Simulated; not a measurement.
# A breaking trace: 1-atom Al bridge, between Al (111) faces with pyramids, part 3 of 7

When does the contact break, and what does it conduct before?

DFT PBE, plane waves, PAW; relaxation of a junction, electrodes held but for their tips (the session's first sound run).

So far, conductance of the junction (G₀): step 3 (the open system, displacement 0 Å) 1.01.

**5. Transmission, displacement 0.3 Å**

This step: DFT PBE, plane waves, PAW; transmission of a junction between electrodes.

The transmission is computed for this geometry in the same way.

input.yaml reads:

```yaml
crystal:
  lattice:
    - [8.570134188, 0.0, 0.0]
    - [4.285067094, 7.4219539206, 0.0]
    - [0.0, 0.0, 26.1079869883]
  atoms:
    - { symbol: Al, position: [0.722222222, 0.722222222, 0.0] }
    - { symbol: Al, position: [0.722222222, 0.055555556, 0.0] }
    - { symbol: Al, position: [0.722222222, 0.388888889, 0.0] }
    - { symbol: Al, position: [0.055555556, 0.722222222, 0.0] }
    - { symbol: Al, position: [0.055555556, 0.055555556, 0.0] }
    - { symbol: Al, position: [0.055555556, 0.388888889, 0.0] }
    - { symbol: Al, position: [0.388888889, 0.722222222, 0.0] }
    - { symbol: Al, position: [0.388888889, 0.055555556, 0.0] }
    - { symbol: Al, position: [0.388888889, 0.388888889, 0.0] }
    - { symbol: Al, position: [0.833333334, 0.833333333, 0.089340288] }
    - { symbol: Al, position: [0.833333333, 0.166666667, 0.089340288] }
    - { symbol: Al, position: [0.833333333, 0.5, 0.089340288] }
    - { symbol: Al, position: [0.166666667, 0.833333333, 0.089340288] }
    - { symbol: Al, position: [0.166666667, 0.166666667, 0.089340288] }
    - { symbol: Al, position: [0.166666667, 0.5, 0.089340288] }
    - { symbol: Al, position: [0.5, 0.833333333, 0.089340288] }
    - { symbol: Al, position: [0.5, 0.166666667, 0.089340288] }
    - { symbol: Al, position: [0.5, 0.5, 0.089340288] }
    - { symbol: Al, position: [0.944444444, 0.944444444, 0.178680577] }
    - { symbol: Al, position: [0.944444444, 0.277777778, 0.178680577] }
    - { symbol: Al, position: [0.944444445, 0.611111111, 0.178680577] }
    - { symbol: Al, position: [0.277777778, 0.944444444, 0.178680577] }
    - { symbol: Al, position: [0.277777778, 0.277777778, 0.178680577] }
    - { symbol: Al, position: [0.277777778, 0.611111111, 0.178680577] }
    - { symbol: Al, position: [0.611111112, 0.944444444, 0.178680577] }
    - { symbol: Al, position: [0.611111111, 0.277777778, 0.178680577] }
    - { symbol: Al, position: [0.611111111, 0.611111111, 0.178680577] }
    - { symbol: Al, position: [0.3889636213, 0.3889299927, 0.2623368674] }
    - { symbol: Al, position: [0.7221305585, 0.3889505744, 0.2623373004] }
    - { symbol: Al, position: [0.388973727, 0.7221179092, 0.2623371396] }
    - { symbol: Al, position: [0.5000624805, 0.5000005084, 0.3440264183] }
    - { symbol: Al, position: [0.501724644, 0.5000013907, 0.4542561336] }
    - { symbol: Al, position: [0.5001173396, 0.499999779, 0.5663072719] }
    - { symbol: Al, position: [0.6110389939, 0.6110059873, 0.6482555699] }
    - { symbol: Al, position: [0.2780046078, 0.6110151135, 0.6482509266] }
    - { symbol: Al, position: [0.6110437239, 0.2779803841, 0.6482531868] }
    - { symbol: Al, position: [0.388888889, 0.388888889, 0.731979135] }
    - { symbol: Al, position: [0.388888889, 0.722222222, 0.731979135] }
    - { symbol: Al, position: [0.388888889, 0.055555556, 0.731979135] }
    - { symbol: Al, position: [0.722222222, 0.388888889, 0.731979135] }
    - { symbol: Al, position: [0.722222222, 0.722222222, 0.731979135] }
    - { symbol: Al, position: [0.722222222, 0.055555556, 0.731979135] }
    - { symbol: Al, position: [0.055555556, 0.388888889, 0.731979135] }
    - { symbol: Al, position: [0.055555556, 0.722222222, 0.731979135] }
    - { symbol: Al, position: [0.055555556, 0.055555556, 0.731979135] }
    - { symbol: Al, position: [0.5, 0.5, 0.821319423] }
    - { symbol: Al, position: [0.5, 0.833333333, 0.821319423] }
    - { symbol: Al, position: [0.5, 0.166666667, 0.821319423] }
    - { symbol: Al, position: [0.833333333, 0.5, 0.821319423] }
    - { symbol: Al, position: [0.833333334, 0.833333333, 0.821319423] }
    - { symbol: Al, position: [0.833333333, 0.166666667, 0.821319423] }
    - { symbol: Al, position: [0.166666667, 0.5, 0.821319423] }
    - { symbol: Al, position: [0.166666667, 0.833333333, 0.821319423] }
    - { symbol: Al, position: [0.166666667, 0.166666667, 0.821319423] }
    - { symbol: Al, position: [0.611111111, 0.611111111, 0.910659712] }
    - { symbol: Al, position: [0.611111112, 0.944444444, 0.910659712] }
    - { symbol: Al, position: [0.611111111, 0.277777778, 0.910659712] }
    - { symbol: Al, position: [0.944444445, 0.611111111, 0.910659712] }
    - { symbol: Al, position: [0.944444444, 0.944444444, 0.910659712] }
    - { symbol: Al, position: [0.944444444, 0.277777778, 0.910659712] }
    - { symbol: Al, position: [0.277777778, 0.611111111, 0.910659712] }
    - { symbol: Al, position: [0.277777778, 0.944444444, 0.910659712] }
    - { symbol: Al, position: [0.277777778, 0.277777778, 0.910659712] }
kpoints:
  mp_grid: { grid: [4, 4, 1] }
scf:
  occupations: { method: fermi_dirac, width: 0.1 }
hamiltonian:
  xc: pbe
output:
  transmission:
    leads: [[54, 0]]
    e_range: [-0.42, 0.42]
    de: 0.035
    kmesh: [4, 4]
  write_potential: true
  write_density: true
  volumetric_format: npy
```

Run with:

```console
$ dft run input.yaml --threads 16 --pin off --max-ram 61440MiB --backend cuda --events-out ev --progress --plain --runs-dir out --max-vram 78GiB
```

Numbers of over 12 decimals in the logs are rounded to 6 here.

The program printed:

```text
[...]
Crystal: 63 atoms, lattice volume = 1660.654 Å³
Basis set: ecut = 420 eV, 32553 PW (Γ)
Bands: 158, of which v1, the nominal top of the filled ones, is band 95 counted from 1 (94 counted from 0)
Symmetry: 1 space group operations
[...]
k-points: 10 of 16 (time reversal used)
[...]
SCF iter   1: F=—  HF=-33851.482291 eV  |F-HF|=—  |Δ(HF+E_count)|=         —  Δρ=2.58e-3  dr2=2.80e0  ethr=1.77e-3  ⟨swp⟩=10.4  Hψ=9864  notcnv=0  defer=33
[...]
SCF iter   9: F=-33851.296880 eV  HF=-33851.296880 eV  |F-HF|=3.54e-8  |Δ(HF+E_count)|=   3.80e-8  Δρ=6.47e-7  dr2=4.52e-8  ethr=5.29e-11  ⟨swp⟩=24.4  Hψ=8812  notcnv=0
SCF 1 converged in 9 iterations: F = -33851.296880 eV  dr2 = 4.52e-8
[...]
transmission: 33 of 330 steps passed
transmission: 72 of 330 steps passed
[...]
transmission: 330 of 330 steps passed
[...]
SCF converged after 9 iterations
[...]
--- Transmission ---
  basis      : 559 plane waves across, 33 finite elements along
  points     : 10, standing for a mesh of 4 x 4
  on the GPU : 10 of these points
[...]
filled         : 5.3 meV under the level at which it is neutral
    channels       : 1.206250e1 a spin
[...]
junction   : crystal 0 to crystal 0, -0.47 to 23.31 Å
    transmission   : 1.075091e0 a spin
[...]
resistance     : 6.8088e-3 Ω µm² beyond half of each lead's own
```

The job ended after 91 s (1 × NVIDIA GB200 with 16 threads of Arm Neoverse V2, shared host; peak memory 6.6 GiB; 11 min of CPU time).

This step gave:

| Quantity | Value |
| --- | --- |
| energy at zero smearing | -33850.8482 eV |
| transmission at the energy nearest the Fermi level, one spin | 1.075 |
| step of the lead's Hamiltonian | 28 meV |
| conductance of the junction | 1.096 G₀ |
| channels of the bulk lead, one spin, mean over the mesh | 12.06 |

Transmission, one spin against energy, zero at the Fermi level:

| energy (eV) | transmission, one spin |
| --- | --- |
| -0.420 | 0.879 |
| -0.385 | 0.894 |
| -0.350 | 0.911 |
| -0.315 | 0.924 |
| -0.280 | 0.947 |
| -0.245 | 0.963 |
| -0.210 | 0.990 |
| -0.175 | 1.01 |
| -0.140 | 1.03 |
| -0.105 | 1.1 |
| -0.070 | 1.03 |
| -0.035 | 1.05 |
| 0.000 | 1.07 |
| 0.035 | 1.12 |
| 0.070 | 1.18 |
| 0.105 | 1.23 |
| 0.140 | 1.29 |
| 0.175 | 1.37 |
| 0.210 | 1.48 |
| 0.245 | 1.60 |
| 0.280 | 1.75 |
| 0.315 | 1.95 |
| 0.350 | 2.06 |
| 0.385 | 2.26 |
| 0.420 | 2.48 |

The conductance is 1.10 G₀. The conductance is 1.1 times that of the last run that gave one. The lead's Hamiltonian steps by 28.0 meV, which the program calls too much for a lead. The largest term of the program's error estimate is 25 %, from the k-mesh.

**6. Relaxing the junction, displacement 0.6 Å**

This step: DFT PBE, plane waves, PAW; relaxation of a junction, electrodes held but for their tips.

The electrodes are moved to a displacement of 0.6 Å, starting from the last relaxed geometry, with the added length put in thirds behind each tip atom and into one gap between the tips; the free atoms then relax.

The cell differs from the one that the last finished run ended in (c 26.108 → 26.408 Å).

input.yaml reads:

```yaml
crystal:
  lattice:
    - [8.570134188, 0.0, 0.0]
    - [4.285067094, 7.4219539206, 0.0]
    - [0.0, 0.0, 26.4079869883]
  atoms:
    - { symbol: Al, position: [0.722222222, 0.722222222, 0.0] }
    - { symbol: Al, position: [0.722222222, 0.055555556, 0.0] }
    - { symbol: Al, position: [0.722222222, 0.388888889, 0.0] }
    - { symbol: Al, position: [0.055555556, 0.722222222, 0.0] }
    - { symbol: Al, position: [0.055555556, 0.055555556, 0.0] }
    - { symbol: Al, position: [0.055555556, 0.388888889, 0.0] }
    - { symbol: Al, position: [0.388888889, 0.722222222, 0.0] }
    - { symbol: Al, position: [0.388888889, 0.055555556, 0.0] }
    - { symbol: Al, position: [0.388888889, 0.388888889, 0.0] }
    - { symbol: Al, position: [0.833333334, 0.833333333, 0.088325365] }
    - { symbol: Al, position: [0.833333333, 0.166666667, 0.088325365] }
    - { symbol: Al, position: [0.833333333, 0.5, 0.088325365] }
    - { symbol: Al, position: [0.166666667, 0.833333333, 0.088325365] }
    - { symbol: Al, position: [0.166666667, 0.166666667, 0.088325365] }
    - { symbol: Al, position: [0.166666667, 0.5, 0.088325365] }
    - { symbol: Al, position: [0.5, 0.833333333, 0.088325365] }
    - { symbol: Al, position: [0.5, 0.166666667, 0.088325365] }
    - { symbol: Al, position: [0.5, 0.5, 0.088325365] }
    - { symbol: Al, position: [0.944444444, 0.944444444, 0.17665073] }
    - { symbol: Al, position: [0.944444444, 0.277777778, 0.17665073] }
    - { symbol: Al, position: [0.944444445, 0.611111111, 0.17665073] }
    - { symbol: Al, position: [0.277777778, 0.944444444, 0.17665073] }
    - { symbol: Al, position: [0.277777778, 0.277777778, 0.17665073] }
    - { symbol: Al, position: [0.277777778, 0.611111111, 0.17665073] }
    - { symbol: Al, position: [0.611111112, 0.944444444, 0.17665073] }
    - { symbol: Al, position: [0.611111111, 0.277777778, 0.17665073] }
    - { symbol: Al, position: [0.611111111, 0.611111111, 0.17665073] }
    - { symbol: Al, position: [0.388963621, 0.388929993, 0.259356668] }
    - { symbol: Al, position: [0.722130558, 0.388950574, 0.259357096] }
    - { symbol: Al, position: [0.388973727, 0.722117909, 0.259356937] }
    - { symbol: Al, position: [0.50006248, 0.500000508, 0.343904943] }
    - { symbol: Al, position: [0.501724644, 0.500001391, 0.452882426] }
    - { symbol: Al, position: [0.50011734, 0.499999779, 0.567447375] }
    - { symbol: Al, position: [0.611038994, 0.611005987, 0.652251457] }
    - { symbol: Al, position: [0.278004608, 0.611015113, 0.652246866] }
    - { symbol: Al, position: [0.611043724, 0.277980384, 0.652249101] }
    - { symbol: Al, position: [0.388888889, 0.388888889, 0.735023905] }
    - { symbol: Al, position: [0.388888889, 0.722222222, 0.735023905] }
    - { symbol: Al, position: [0.388888889, 0.055555556, 0.735023905] }
    - { symbol: Al, position: [0.722222222, 0.388888889, 0.735023905] }
    - { symbol: Al, position: [0.722222222, 0.722222222, 0.735023905] }
    - { symbol: Al, position: [0.722222222, 0.055555556, 0.735023905] }
    - { symbol: Al, position: [0.055555556, 0.388888889, 0.735023905] }
    - { symbol: Al, position: [0.055555556, 0.722222222, 0.735023905] }
    - { symbol: Al, position: [0.055555556, 0.055555556, 0.735023905] }
    - { symbol: Al, position: [0.5, 0.5, 0.82334927] }
    - { symbol: Al, position: [0.5, 0.833333333, 0.82334927] }
    - { symbol: Al, position: [0.5, 0.166666667, 0.82334927] }
    - { symbol: Al, position: [0.833333333, 0.5, 0.82334927] }
    - { symbol: Al, position: [0.833333334, 0.833333333, 0.82334927] }
    - { symbol: Al, position: [0.833333333, 0.166666667, 0.82334927] }
    - { symbol: Al, position: [0.166666667, 0.5, 0.82334927] }
    - { symbol: Al, position: [0.166666667, 0.833333333, 0.82334927] }
    - { symbol: Al, position: [0.166666667, 0.166666667, 0.82334927] }
    - { symbol: Al, position: [0.611111111, 0.611111111, 0.911674635] }
    - { symbol: Al, position: [0.611111112, 0.944444444, 0.911674635] }
    - { symbol: Al, position: [0.611111111, 0.277777778, 0.911674635] }
    - { symbol: Al, position: [0.944444445, 0.611111111, 0.911674635] }
    - { symbol: Al, position: [0.944444444, 0.944444444, 0.911674635] }
    - { symbol: Al, position: [0.944444444, 0.277777778, 0.911674635] }
    - { symbol: Al, position: [0.277777778, 0.611111111, 0.911674635] }
    - { symbol: Al, position: [0.277777778, 0.944444444, 0.911674635] }
    - { symbol: Al, position: [0.277777778, 0.277777778, 0.911674635] }
kpoints:
  mp_grid: { grid: [2, 2, 1] }
scf:
  occupations: { method: fermi_dirac, width: 0.1 }
hamiltonian:
  xc: pbe
relax:
  constraints:
    - { sites: [0, 1, 2, 3, 4, 5, 6, 7, 8, 9, 10, 11, 12, 13, 14, 15, 16, 17, 18, 19, 20, 21, 22, 23, 24, 25, 26, 36, 37, 38, 39, 40, 41, 42, 43, 44, 45, 46, 47, 48, 49, 50, 51, 52, 53, 54, 55, 56, 57, 58, 59, 60, 61, 62] }
  f_tol: 0.05
  max_steps: 45
```

The program printed:

```text
[...]
Crystal: 63 atoms, lattice volume = 1679.737 Å³
Basis set: ecut = 420 eV, 32903 PW (Γ), exchange–correlation on 120×120×360 points (8 copies of the dense FFT grid, shifted against one another)
Bands: 158, of which v1, the nominal top of the filled ones, is band 95 counted from 1 (94 counted from 0)
Symmetry: 1 space group operations
[...]
k-points: 4
[...]
- { symbol: Al, position: [0.722222, 0.388889, 0.0] }
    - { symbol: Al, position: [0.055556, 0.722222222, 0.0] }
    - { symbol: Al, position: [0.055556, 0.055556, 0.0] }
    - { symbol: Al, position: [0.055556, 0.388889, 0.0] }
    - { symbol: Al, position: [0.388888889, 0.722222222, 0.0] }
    - { symbol: Al, position: [0.388889, 0.055556, 0.0] }
[...]
- { symbol: Al, position: [0.944444, 0.277777778, 0.911674635] }
    - { symbol: Al, position: [0.277778, 0.611111111, 0.911674635] }
    - { symbol: Al, position: [0.277778, 0.944444, 0.911674635] }
    - { symbol: Al, position: [0.277778, 0.277777778, 0.911674635] }
[key lines of the parts left out:]
SCF converged after 7 iterations
```

Elapsed: 1.9 s, on 1 × NVIDIA GB200 with 16 threads; peak memory 1.4 GiB; 5.7 s of CPU time.

The steps of the relaxation:

| step | energy less that of the first step (eV) | largest force component (eV/Å) |
| --- | --- | --- |
| 1 | 0.0000 | 0.5023 |
| 2 | -0.0327 | 0.1647 |
| 3 | -0.0398 | 0.0373 |

The atoms that moved most (Å):

| atom | dx | dy | dz | length |
| --- | --- | --- | --- | --- |
| Al31 | 0.000 | 0.000 | -0.093 | 0.093 |
| Al33 | -0.001 | 0.000 | 0.086 | 0.086 |
| Al32 | -0.010 | 0.000 | 0.016 | 0.019 |

The largest force component on a free atom ends at 0.037 eV/Å, under the limit of 0.05. The apex atoms end 6.08 Å apart, and their nearest bridge atoms lie at 2.99 Å (Al–Al) and 3.10 Å (Al–Al).

**7. The open system, displacement 0.6 Å**

This step: DFT PBE, plane waves, PAW; transmission of a junction between electrodes.

The transmission is computed for this geometry in the same way.

input.yaml, as its differences from that of step 6:

```diff
@@ -33,11 +33,11 @@
     - { symbol: Al, position: [0.611111111, 0.611111111, 0.17665073] }
-    - { symbol: Al, position: [0.388963621, 0.388929993, 0.259356668] }
-    - { symbol: Al, position: [0.722130558, 0.388950574, 0.259357096] }
-    - { symbol: Al, position: [0.388973727, 0.722117909, 0.259356937] }
-    - { symbol: Al, position: [0.50006248, 0.500000508, 0.343904943] }
-    - { symbol: Al, position: [0.501724644, 0.500001391, 0.452882426] }
-    - { symbol: Al, position: [0.50011734, 0.499999779, 0.567447375] }
-    - { symbol: Al, position: [0.611038994, 0.611005987, 0.652251457] }
-    - { symbol: Al, position: [0.278004608, 0.611015113, 0.652246866] }
-    - { symbol: Al, position: [0.611043724, 0.277980384, 0.652249101] }
+    - { symbol: Al, position: [0.3889198196, 0.3889076355, 0.2593019817] }
+    - { symbol: Al, position: [0.722182728, 0.3889146703, 0.2593024466] }
+    - { symbol: Al, position: [0.3889232604, 0.7221777032, 0.2593022204] }
+    - { symbol: Al, position: [0.5000151629, 0.5000001908, 0.3403785973] }
+    - { symbol: Al, position: [0.5006122619, 0.5000005379, 0.4534941282] }
+    - { symbol: Al, position: [0.5000450226, 0.4999999119, 0.5707062737] }
+    - { symbol: Al, position: [0.6110025965, 0.6109919274, 0.6522630306] }
+    - { symbol: Al, position: [0.2780268363, 0.610991991, 0.6522611423] }
+    - { symbol: Al, position: [0.6110026675, 0.2780161165, 0.6522621217] }
     - { symbol: Al, position: [0.388888889, 0.388888889, 0.735023905] }
@@ -70,3 +70,3 @@
 kpoints:
-  mp_grid: { grid: [2, 2, 1] }
+  mp_grid: { grid: [4, 4, 1] }
 scf:
@@ -75,6 +75,10 @@
   xc: pbe
-relax:
-  constraints:
-    - { sites: [0, 1, 2, 3, 4, 5, 6, 7, 8, 9, 10, 11, 12, 13, 14, 15, 16, 17, 18, 19, 20, 21, 22, 23, 24, 25, 26, 36, 37, 38, 39, 40, 41, 42, 43, 44, 45, 46, 47, 48, 49, 50, 51, 52, 53, 54, 55, 56, 57, 58, 59, 60, 61, 62] }
-  f_tol: 0.05
-  max_steps: 45
+output:
+  transmission:
+    leads: [[54, 0]]
+    e_range: [-0.42, 0.42]
+    de: 0.035
+    kmesh: [4, 4]
+  write_potential: true
+  write_density: true
+  volumetric_format: npy
```

The program printed:

```text
[...]
Crystal: 63 atoms, lattice volume = 1679.737 Å³
Basis set: ecut = 420 eV, 32903 PW (Γ)
Bands: 158, of which v1, the nominal top of the filled ones, is band 95 counted from 1 (94 counted from 0)
Symmetry: 1 space group operations
[...]
k-points: 10 of 16 (time reversal used)
[...]
SCF converged after 10 iterations
[...]
--- Transmission ---
  basis      : 559 plane waves across, 33 finite elements along
  points     : 10, standing for a mesh of 4 x 4
  on the GPU : 10 of these points
[...]
filled         : 2.4 meV under the level at which it is neutral
    channels       : 1.206250e1 a spin
[...]
junction   : crystal 0 to crystal 0, -0.47 to 23.61 Å
    transmission   : 1.078612e0 a spin
[...]
resistance     : 6.8715e-3 Ω µm² beyond half of each lead's own
```

Run time: 85 s. Hardware: 1 × NVIDIA GB200 with 16 threads; peak memory 6.6 GiB.

Transmission, one spin against energy, zero at the Fermi level:

| energy (eV) | transmission, one spin |
| --- | --- |
| -0.420 | 0.986 |
| -0.385 | 0.995 |
| -0.350 | 1.00 |
| -0.315 | 1.01 |
| -0.280 | 1.02 |
| -0.245 | 1.03 |
| -0.210 | 1.04 |
| -0.175 | 1.05 |
| -0.140 | 1.06 |
| -0.105 | 1.10 |
| -0.070 | 1.09 |
| -0.035 | 1.06 |
| 0.000 | 1.08 |
| 0.035 | 1.10 |
| 0.070 | 1.13 |
| 0.105 | 1.15 |
| 0.140 | 1.18 |
| 0.175 | 1.23 |
| 0.210 | 1.30 |
| 0.245 | 1.40 |
| 0.280 | 1.52 |
| 0.315 | 1.69 |
| 0.350 | 1.78 |
| 0.385 | 1.98 |
| 0.420 | 2.23 |

The conductance is 1.09 G₀. The conductance is 0.99 times that of the last run that gave one. The lead's Hamiltonian steps by 27.2 meV, which the program calls too much for a lead. The largest term of the program's error estimate is 31 %, from the steps of its leads' Hamiltonians or their offsets.

(Part 3 of 7 ends here.)

[Logs are printed without paths, hosts, clocks, repeated set-up lines and the standing remarks that a program may print on its own settings, such as how far it seeks lower states.]

[Hosts, paths, dates, database ids (printed as entryN), source tags and the programs' standing remarks are cut or masked in the printed files.]
